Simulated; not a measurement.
**The 1T-PtSe2 monolayer between two gates**

Wanted: Fermi level and gate voltage of the 1T-PtSe2 monolayer as it is charged.

Method: plane-wave DFT, PBE-D3(BJ), built-in PAW.

### 1. The starting structure

The cell holds 3 atoms: 2 Se and 1 Pt. Its edges and angles: a = 3.750 Å, b = 3.750 Å, c = 35.568 Å, α = 90.0°, β = 90.0°, γ = 120.0°. Vacuum lies along c.

### 2. Relaxing the slab

The starting cell is a guess, so the in-plane lattice and the atoms are relaxed first, with the slab cut off from its images along the normal.

input.yaml

```yaml
crystal:
  lattice:
    - [3.75, 0.0, 0.0]
    - [-1.875, 3.2475952642, 0.0]
    - [0.0, 0.0, 35.5677177975]
  atoms:
    - { symbol: Se, position: [0.6666666667, 0.3333333333, 0.4681211231] }
    - { symbol: Pt, position: [0.0, 0.0, 0.5] }
    - { symbol: Se, position: [0.3333333333, 0.6666666667, 0.5318788769] }
  periodic: [true, true, false]
kpoints:
  mp_grid: { grid: [12, 12, 1] }
hamiltonian:
  xc: pbe
  dispersion: d3bj
scf:
  occupations: { method: fermi_dirac, width: 0.05 }
  convergence: { dr2_threshold: 1.0e-09 }
relax:
  f_tol: 0.004
  max_steps: 90
  cell: {}
output:
  write_potential: true
  write_density: true
  volumetric_format: npy
```

Run with:

```console
$ dft run input.yaml --threads 8 --pin off --max-ram 12288MiB --backend cpu --events-out ev --progress --plain --runs-dir out
```

Numbers of over 12 decimals in the logs are rounded to 6 here.

Log:

```text
Warning: relax.cell: scf.convergence.dr2_threshold = 1e-9 eV is looser than the 1.99339654321e-10 eV advised for a relaxation that steers and ends on the stress (1e-10 eV for each atom of the cell: 3, times the square of relax.cell.stress_2d_tol = 0.05 N/m over 12.3 Å (the atoms' height at the walk's start and 5 Å past either face), 4.076e-2 GPa, over a crystal's default 0.05). What an SCF threshold leaves in a stress goes as its square root, and in the free energy as the threshold itself, and one threshold admits the most on a small cell: [figures from the program's tests cut] Set scf.convergence.dr2_threshold to 1.99339654321e-10 eV or tighter. [rest of the remark cut]
Engine: dft, aarch64-unknown-linux-gnu
Pseudopotentials: kind: paw
Pseudopotential: Se, paw, valence charge 16, recommended cutoff 420 eV (normal), Se.paw
Pseudopotential: Pt, paw, valence charge 18, recommended cutoff 420 eV (normal), Pt.paw
Functional definition: PBE
  parameter kappa = 0.804
  parameter beta = 0.066725
  exchange = pbe_x(kappa = kappa, mu = beta*pi^2/3)
  correlation = pbe_c(beta = beta)
Crystal: 3 atoms, lattice volume = 433.161 Å³
Basis set: ecut = 420 eV, 8519 PW (Γ), exchange–correlation on 54×54×480 points (8 copies of the dense FFT grid, shifted against one another)
Bands: 30, of which v1, the nominal top of the filled ones, is band 25 counted from 1 (24 counted from 0)
Symmetry: 12 space group operations
Space group: P-3m1 (ITA 164), of the structure as read, at distance tolerance 7.6e-5 Å
k-points: 19 of 144
Non-local potential: Se, projectors of the file, l = 0: 2, l = 1: 2, l = 2: 3, l = 3: 1
Non-local potential: Pt, projectors of the file, l = 0: 3, l = 1: 2, l = 2: 2, l = 3: 1
PAW form: soft (Blöchl's): semilocal exchange-correlation on the pseudo side does not see the compensation charge
PAW one-centre angular grid: Se, 590 points (default); XC on 64 Gauss nodes
PAW one-centre angular grid: Pt, 590 points (default); XC on 64 Gauss nodes
Initial density: superposition of atomic densities (neutral atoms: chi_scale 0, normalization atom), corrected by the library's trained network
Initial wavefunctions: pseudopotential atomic-orbital guess
Functional: x = pbe(κ = 0.804, μ = 0.219515), c = pbe(β = 0.066725)
SCF iter   1: F=—  HF=-23462.901114 eV  |F-HF|=—  |Δ(HF+E_count)|=         —  Δρ=1.40e-3  dr2=9.14e-3  ethr=1.77e-3  ⟨swp⟩=13.9  Hψ=3775  notcnv=0
preconditioner: auto → Resta (q_TF=auto, 1.904 Å⁻¹)  ε∞=1.7  [insulator: Δε(μ)=1.153 eV  Ē_g=9.910 eV  σ=0.050 eV  W_gap=1.00  n_scr=20 (ndim 8)  ℏωp=8.4 eV  f_vac=0.830  D(μ)=0.00/eV (n_scr^D=0)  ε∞_Penn≈1.7  vacuum switching on, ρ_ref=7.1e-3 e/Å³]
SCF iter   2: F=—  HF=-23462.892901 eV  |F-HF|=—  |Δ(HF+E_count)|=   8.21e-3  Δρ=5.61e-4  dr2=9.16e-4  ethr=1.83e-5  ⟨swp⟩=4.1  Hψ=1653  notcnv=0  defer=6
SCF iter   3: F=—  HF=-23462.893002 eV  |F-HF|=—  |Δ(HF+E_count)|=   1.01e-4  Δρ=1.41e-4  dr2=4.59e-5  ethr=1.83e-6  ⟨swp⟩=3.0  Hψ=990  notcnv=0  defer=6
SCF iter   4: F=—  HF=-23462.893052 eV  |F-HF|=—  |Δ(HF+E_count)|=   5.08e-5  Δρ=4.15e-5  dr2=8.53e-6  ethr=9.17e-8  ⟨swp⟩=3.1  Hψ=1302  notcnv=0  defer=6
SCF iter   5: F=—  HF=-23462.893058 eV  |F-HF|=—  |Δ(HF+E_count)|=   5.21e-6  Δρ=2.66e-5  dr2=4.56e-6  ethr=1.71e-8  ⟨swp⟩=4.1  Hψ=1414  notcnv=0  defer=6
SCF iter   6: F=—  HF=-23462.893116 eV  |F-HF|=—  |Δ(HF+E_count)|=   5.85e-5  Δρ=1.15e-5  dr2=7.82e-7  ethr=9.11e-9  ⟨swp⟩=2.0  Hψ=675  notcnv=0  defer=6
SCF iter   7: F=—  HF=-23462.893116 eV  |F-HF|=—  |Δ(HF+E_count)|=   6.49e-8  Δρ=2.86e-6  dr2=5.21e-8  ethr=1.56e-9  ⟨swp⟩=3.1  Hψ=889  notcnv=0  defer=6
SCF iter   8: F=—  HF=-23462.893116 eV  |F-HF|=—  |Δ(HF+E_count)|=   5.16e-9  Δρ=4.77e-7  dr2=1.46e-9  ethr=1.04e-10  ⟨swp⟩=2.8  Hψ=945  notcnv=0  defer=6
SCF iter   9: F=-23462.893116 eV  HF=-23462.893116 eV  |F-HF|=5.89e-10  |Δ(HF+E_count)|=  4.77e-10  Δρ=8.48e-8  dr2=3.76e-11  ethr=2.00e-12  ⟨swp⟩=12.5  Hψ=4297  notcnv=0
SCF 1 converged in 9 iterations: F = -23462.893116 eV  dr2 = 3.76e-11
  greatest PAW one-centre occupation: 1.000 electrons in one spin orbital (limit 2), on the Pt atom at site 1 (counted from 0), in its partial waves of l = 0
relax step   1: F+E_penalty+E_count = -23462.89311617 eV  Δ(F+E_penalty+E_count) = +0.000e0 eV  max|allowed force component| = 2.134e0 eV/Å  Δτ_max = 0.0000 Å  P = +5.448 N/m  Ω = 433.161 Å³  fix = [c, alpha, beta]  reactions: c +0.000 N/m  (9 SCF iters, accepted)
Crystal: 3 atoms, lattice volume = 434.381 Å³
Initial density: handed on by an earlier stage of this run
Initial wavefunctions: those handed on with the density
iter 1 solved again at ethr=1.21e-4 eV; its pass at ethr=3.10e-3 eV (dr2=6.06e-2 eV) is discarded
SCF iter   1: F=—  HF=-23463.233077 eV  |F-HF|=—  |Δ(HF+E_count)|=         —  Δρ=5.00e-3  dr2=6.14e-2  ethr=1.21e-4  ⟨swp⟩=2.8  Hψ=3756  notcnv=0
preconditioner: auto → Resta (q_TF=auto, 1.903 Å⁻¹)  ε∞=1.8  [insulator: Δε(μ)=1.348 eV  Ē_g=9.231 eV  σ=0.050 eV  W_gap=1.00  n_scr=20 (ndim 8)  ℏωp=8.4 eV  f_vac=0.819  D(μ)=0.00/eV (n_scr^D=0)  ε∞_Penn≈1.8  vacuum switching on, ρ_ref=6.2e-3 e/Å³]
SCF iter   2: F=—  HF=-23463.225704 eV  |F-HF|=—  |Δ(HF+E_count)|=   7.37e-3  Δρ=2.76e-3  dr2=2.36e-2  ethr=1.21e-4  ⟨swp⟩=3.9  Hψ=1254  notcnv=0
SCF iter   3: F=—  HF=-23463.227295 eV  |F-HF|=—  |Δ(HF+E_count)|=   1.59e-3  Δρ=1.81e-3  dr2=2.19e-2  ethr=4.72e-5  ⟨swp⟩=2.9  Hψ=986  notcnv=0
SCF iter   4: F=—  HF=-23463.224117 eV  |F-HF|=—  |Δ(HF+E_count)|=   3.18e-3  Δρ=3.60e-4  dr2=4.05e-4  ethr=4.39e-5  ⟨swp⟩=2.9  Hψ=990  notcnv=0  defer=3
SCF iter   5: F=—  HF=-23463.224144 eV  |F-HF|=—  |Δ(HF+E_count)|=   2.74e-5  Δρ=8.45e-5  dr2=2.48e-5  ethr=8.10e-7  ⟨swp⟩=3.4  Hψ=1032  notcnv=0  defer=3
SCF iter   6: F=—  HF=-23463.224115 eV  |F-HF|=—  |Δ(HF+E_count)|=   2.94e-5  Δρ=1.80e-5  dr2=2.55e-6  ethr=4.96e-8  ⟨swp⟩=3.4  Hψ=1135  notcnv=0  defer=3
SCF iter   7: F=—  HF=-23463.224169 eV  |F-HF|=—  |Δ(HF+E_count)|=   5.42e-5  Δρ=6.59e-6  dr2=2.38e-7  ethr=5.10e-9  ⟨swp⟩=3.8  Hψ=1261  notcnv=0  defer=3
SCF iter   8: F=—  HF=-23463.224169 eV  |F-HF|=—  |Δ(HF+E_count)|=   1.57e-7  Δρ=1.94e-6  dr2=2.42e-8  ethr=4.76e-10  ⟨swp⟩=2.9  Hψ=912  notcnv=0  defer=3
SCF iter   9: F=-23463.224169 eV  HF=-23463.224169 eV  |F-HF|=8.66e-10  |Δ(HF+E_count)|=   6.54e-9  Δρ=3.70e-7  dr2=8.86e-10  ethr=2.00e-12  ⟨swp⟩=11.1  Hψ=4777  notcnv=0
SCF 2 converged in 9 iterations: F = -23463.224169 eV  dr2 = 8.86e-10
relax step   2: F+E_penalty+E_count = -23463.22416889 eV  Δ(F+E_penalty+E_count) = -3.311e-1 eV  max|allowed force component| = 3.425e-1 eV/Å  Δτ_max = 0.1948 Å  P = -2.085 N/m  Ω = 434.381 Å³  energy of the carried Pulay correction = -3.882e-5 eV  fix = [c, alpha, beta]  reactions: c -0.000 N/m  (9 SCF iters, accepted)
Crystal: 3 atoms, lattice volume = 434.011 Å³
iter 1 solved again at ethr=2.53e-6 eV; its pass at ethr=3.10e-3 eV (dr2=1.26e-3 eV) is discarded
SCF iter   1: F=—  HF=-23463.235600 eV  |F-HF|=—  |Δ(HF+E_count)|=         —  Δρ=6.69e-4  dr2=1.17e-3  ethr=2.53e-6  ⟨swp⟩=3.1  Hψ=2966  notcnv=0
preconditioner: auto → Resta (q_TF=auto, 1.903 Å⁻¹)  ε∞=1.8  [insulator: Δε(μ)=1.414 eV  Ē_g=9.285 eV  σ=0.050 eV  W_gap=1.00  n_scr=20 (ndim 8)  ℏωp=8.4 eV  f_vac=0.822  D(μ)=0.00/eV (n_scr^D=0)  ε∞_Penn≈1.8  vacuum switching on, ρ_ref=6.3e-3 e/Å³]
SCF iter   2: F=—  HF=-23463.235454 eV  |F-HF|=—  |Δ(HF+E_count)|=   1.46e-4  Δρ=3.71e-4  dr2=4.72e-4  ethr=2.35e-6  ⟨swp⟩=3.4  Hψ=1068  notcnv=0
SCF iter   3: F=—  HF=-23463.235466 eV  |F-HF|=—  |Δ(HF+E_count)|=   1.18e-5  Δρ=2.45e-4  dr2=3.68e-4  ethr=9.44e-7  ⟨swp⟩=2.8  Hψ=875  notcnv=0
SCF iter   4: F=—  HF=-23463.235416 eV  |F-HF|=—  |Δ(HF+E_count)|=   5.05e-5  Δρ=4.67e-5  dr2=7.25e-6  ethr=7.36e-7  ⟨swp⟩=2.9  Hψ=870  notcnv=0
SCF iter   5: F=—  HF=-23463.235397 eV  |F-HF|=—  |Δ(HF+E_count)|=   1.90e-5  Δρ=1.25e-5  dr2=6.71e-7  ethr=1.45e-8  ⟨swp⟩=3.5  Hψ=1100  notcnv=0
SCF iter   6: F=—  HF=-23463.235461 eV  |F-HF|=—  |Δ(HF+E_count)|=   6.45e-5  Δρ=2.97e-6  dr2=7.66e-8  ethr=1.34e-9  ⟨swp⟩=3.2  Hψ=1017  notcnv=0
SCF iter   7: F=—  HF=-23463.235461 eV  |F-HF|=—  |Δ(HF+E_count)|=   2.17e-8  Δρ=1.32e-6  dr2=1.44e-8  ethr=1.53e-10  ⟨swp⟩=3.8  Hψ=1222  notcnv=0
SCF iter   8: F=-23463.235461 eV  HF=-23463.235461 eV  |F-HF|=1.08e-9  |Δ(HF+E_count)|=   5.52e-9  Δρ=2.74e-7  dr2=4.35e-10  ethr=2.00e-12  ⟨swp⟩=10.5  Hψ=4435  notcnv=0
SCF 3 converged in 8 iterations: F = -23463.235461 eV  dr2 = 4.35e-10
relax step   3: F+E_penalty+E_count = -23463.23546122 eV  Δ(F+E_penalty+E_count) = -1.129e-2 eV  max|allowed force component| = 4.246e-2 eV/Å  Δτ_max = 0.0263 Å  P = -1.254 N/m  Ω = 434.011 Å³  energy of the carried Pulay correction = -2.709e-5 eV  fix = [c, alpha, beta]  reactions: c -0.000 N/m  (8 SCF iters, accepted)
[...]
relax step   4: F+E_penalty+E_count = -23463.24517751 eV  Δ(F+E_penalty+E_count) = -9.716e-3 eV  max|allowed force component| = 1.199e-2 eV/Å  Δτ_max = 0.0114 Å  P = -0.403 N/m  Ω = 427.272 Å³  energy of the carried Pulay correction = +1.890e-4 eV  fix = [c, alpha, beta]  reactions: c -0.000 N/m  (8 SCF iters, accepted)
[...]
relax step   5: F+E_penalty+E_count = -23463.24687179 eV  Δ(F+E_penalty+E_count) = -1.694e-3 eV  max|allowed force component| = 1.473e-3 eV/Å  Δτ_max = 0.0109 Å  P = +0.013 N/m  Ω = 423.164 Å³  energy of the carried Pulay correction = +3.224e-4 eV  fix = [c, alpha, beta]  reactions: c +0.000 N/m  (7 SCF iters, accepted)
Basis set: ecut = 420 eV, 8303 PW (Γ), exchange–correlation on 50×50×480 points (8 copies of the dense FFT grid, shifted against one another)
Initial wavefunctions: pseudopotential atomic-orbital guess (no wavefunctions were taken with the density)
iter 1 solved again at ethr=5.26e-7 eV; its pass at ethr=3.10e-3 eV (dr2=2.63e-4 eV) is discarded
SCF iter   1: F=—  HF=-23463.246556 eV  |F-HF|=—  |Δ(HF+E_count)|=         —  Δρ=1.66e-5  dr2=1.89e-7  ethr=5.26e-7  ⟨swp⟩=6.1  Hψ=5794  notcnv=0
eigensolver tolerance schedule: the retry pair's looser diagonalisation over-reported the residual by 1390.88 of it (diagonalisation noise at 0.31 of the residual, at the tolerance the schedule requests for it); recorded, not acted on — ethr = c·dr2/N_el stays at c = 1.0e-1
preconditioner: auto → Resta (q_TF=auto, 1.911 Å⁻¹)  ε∞=1.8  [insulator: Δε(μ)=1.379 eV  Ē_g=9.367 eV  σ=0.050 eV  W_gap=1.00  n_scr=20 (ndim 8)  ℏωp=8.5 eV  f_vac=0.820  D(μ)=0.00/eV (n_scr^D=0)  ε∞_Penn≈1.8  vacuum switching on, ρ_ref=6.4e-3 e/Å³]
SCF iter   2: F=—  HF=-23463.246571 eV  |F-HF|=—  |Δ(HF+E_count)|=   1.44e-5  Δρ=8.20e-6  dr2=5.09e-8  ethr=3.78e-10  ⟨swp⟩=4.8  Hψ=1709  notcnv=0
SCF iter   3: F=—  HF=-23463.246571 eV  |F-HF|=—  |Δ(HF+E_count)|=   3.75e-8  Δρ=3.21e-6  dr2=6.26e-8  ethr=1.02e-10  ⟨swp⟩=3.0  Hψ=1246  notcnv=0
SCF iter   4: F=—  HF=-23463.246571 eV  |F-HF|=—  |Δ(HF+E_count)|=   9.74e-9  Δρ=1.01e-6  dr2=1.22e-9  ethr=1.02e-10  ⟨swp⟩=3.3  Hψ=974  notcnv=0
SCF iter   5: F=-23463.246571 eV  HF=-23463.246571 eV  |F-HF|=4.00e-11  |Δ(HF+E_count)|=   1.40e-9  Δρ=2.50e-7  dr2=7.26e-11  ethr=2.00e-12  ⟨swp⟩=17.1  Hψ=4575  notcnv=0
SCF 6 converged in 5 iterations: F = -23463.246571 eV  dr2 = 7.26e-11
relax step   6: F+E_penalty+E_count = -23463.24657074 eV  Δ(F+E_penalty+E_count) = +3.011e-4 eV  max|allowed force component| = 1.563e-3 eV/Å  Δτ_max = 0.0000 Å  P = +0.012 N/m  Ω = 423.164 Å³  fix = [c, alpha, beta]  reactions: c +0.000 N/m  stress off target by 1.22e-2 N/m on what of the cell is left free  SCF on the basis re-selected at this cell (its energy is not comparable with the rows above)  (5 SCF iters)
basis re-selected at this cell: Δ(F+E_penalty+E_count) = +3.011e-4 eV, ΔP = -0.001 N/m vs the last step (what re-selecting the basis moved, of the pressure what is left beyond the Pulay correction that the steps carried, after the strain that the cell walked since its last selection, with what the two solves' SCF thresholds leave and, on support functions, any second-order correction that the steps lacked; it is no measure of the basis error at this ecutwfc). The dense FFT grid was sized anew with the basis: this SCF ran on 25×25×240 points, the steps before it on 27×27×240, so part of this shift can come from that change (see relax.cell in the input reference). [rest of the remark cut]
SCF converged after 5 iterations
Free energy (F): -23463.246571 eV
Harris-Foulkes:  -23463.246571 eV  (|F-HF|=4.00e-11)
Internal energy: -23463.246570 eV  (E = F + TS)
E sigma→0 (E₀):  -23463.246571 eV
Entropy (-TS):   -0.000000 eV (-0.000 meV/atom)
Fermi energy:    -4.941990 eV
--- Per-component energies (eV) ---
  E_band       = -1846.878360
  E_kinetic    = 873.346225
  E_local      = -150353.705253  (includes V_loc(G=0)·N_el)
  E_nonlocal   = -990.959595
  E_hartree    = 74488.020728
  E_xc         = -469.810391
  E_vxc        = -498.652863  (∫ρ·V_xc dr)
  E_paw        = -13277.691173  (= ΣΔE_a)
  E_vpaw       = 147.052064  (= ΣTr[D̂ρ^β])
  E_aug_tail   = -0.000983  (compensation charges beyond the density's cutoff)
  E_ewald      = 66268.449739
  E_disp       = -0.895868  (pairwise vdW)
  E_smearing   = -0.000000  (= −TS)
  E_closure    = -0.000000  (closes the sum)
  Σ components = -23463.246571   (vs F -23463.246571, Δ=0.00e0)
--- Forces (eV/Å), atoms counted from 1 ---
  atom   1  Se     0.00000000     0.00000000    -0.00156345
  atom   2  Pt     0.00000000     0.00000000     0.00000000
  atom   3  Se    -0.00000000    -0.00000000     0.00156345
  max |Σ_I F_I| component: 2.17e-19 eV/Å
--- 2D stress c σ (N/m, compression-positive) ---
        0.012201       0.000000       0.000000
       -0.000000       0.012201      -0.000000
        0.000000      -0.000000       0.000000
  P = ½ c Tr σ = 0.0122 N/m
--- Band table (eV; the first three rows and the last of 19) ---
  k-point 0: bands = [... 21 lower, -6.9569, -6.3278, -5.6532, -5.6532, -2.6882, -2.6882, -1.1462, -0.4468, ... 1 higher]
  k-point 1: bands = [... 21 lower, -7.1963, -6.1966, -5.7138, -5.6491, -3.1882, -2.8023, -0.8886, -0.3252, ... 1 higher]
  k-point 2: bands = [... 21 lower, -7.6440, -5.9421, -5.8567, -5.7196, -4.0181, -3.0090, -0.3471, -0.0400, ... 1 higher]
  k-point 18: bands = [... 21 lower, -8.1864, -7.9631, -6.6346, -6.6346, -3.8765, -3.8765, 0.3941, 2.4579, ... 1 higher]
  the weakly bound empty levels are not read free of the cell's end (no_gap_told)
--- Relaxed structure (5 steps of the walk, 5 accepted, 1 SCFs on fresh bases) ---
  F+E_penalty+E_count = -23463.24657074 eV   max|allowed force component| = 1.563e-3 eV/Å   (the final SCF, on the basis selected at the relaxed cell)
  cell:  # Å, volume = 423.1638 Å³
    - [3.706474, 0.0, 0]
    - [-1.853237, 3.209901, 0]
    - [0, 0, 35.5677177975]
  atoms:
    - { symbol: Se, position: [0.666667, 0.333333, 0.462755] }
    - { symbol: Pt, position: [0, 0, 0.5] }
    - { symbol: Se, position: [0.333333, 0.666667, 0.537245] }
```

The job ended after 13 s (8 threads of Arm Neoverse V1, shared host; peak memory 1.1 GiB; 93 s of CPU time).

The steps of the relaxation:

```
step  energy less that of the first step (eV)  largest force component (eV/Å)  volume (Å³)
   1                                   0.0000                          2.1337       433.16
   2                                  -0.3311                          0.3425       434.38
   3                                  -0.3423                          0.0425       434.01
   4                                  -0.3521                          0.0120       427.27
   5                                  -0.3538                          0.0015       423.16
  6*                                  -0.3535                          0.0016       423.16
```

Relaxation steps marked * repeat the geometry before them on a plane-wave basis chosen anew for their cell, so energy and pressure can jump there.

The run keeps the 12 symmetry operations that it works with, so distortions that break them were not tested.

```
cell as run  before  after  change
      a (Å)   3.750  3.706  -1.2 %
      b (Å)   3.750  3.706  -1.2 %
```

The atoms that moved most (Å, along periodic axes as changes of fractional coordinates times the final cell, across vacuum about the mean position):

```
atom     dx     dy      dz  length
 Se1  0.000  0.000  -0.191   0.191
 Se3  0.000  0.000   0.191   0.191
```

The relaxed structure:

```xyz
3
Lattice="3.7065 0.0000 0.0000 -1.8532 3.2099 0.0000 0.0000 0.0000 35.5677" Properties=species:S:1:pos:R:3
Se    1.8532    1.0700   16.4591
Pt    0.0000    0.0000   17.7839
Se    0.0000    2.1399   19.1086
```

The lattice constant a goes from 3.750 to 3.706 Å.

(Continued in part 2 of 4.)

[Logs are printed without paths, hosts, clocks, repeated set-up lines and the standing remarks that a program may print on its own settings, such as how far it seeks lower states.]

[Hosts, paths, dates, database ids (printed as entryN), source tags and the programs' standing remarks are cut or masked in the printed files.]

[Maps of the electrostatic potential energy from the program leave out the sawtooth potential of an applied field or a dipole correction, so their vacuum need not be flat; planar profiles and work functions include it.]
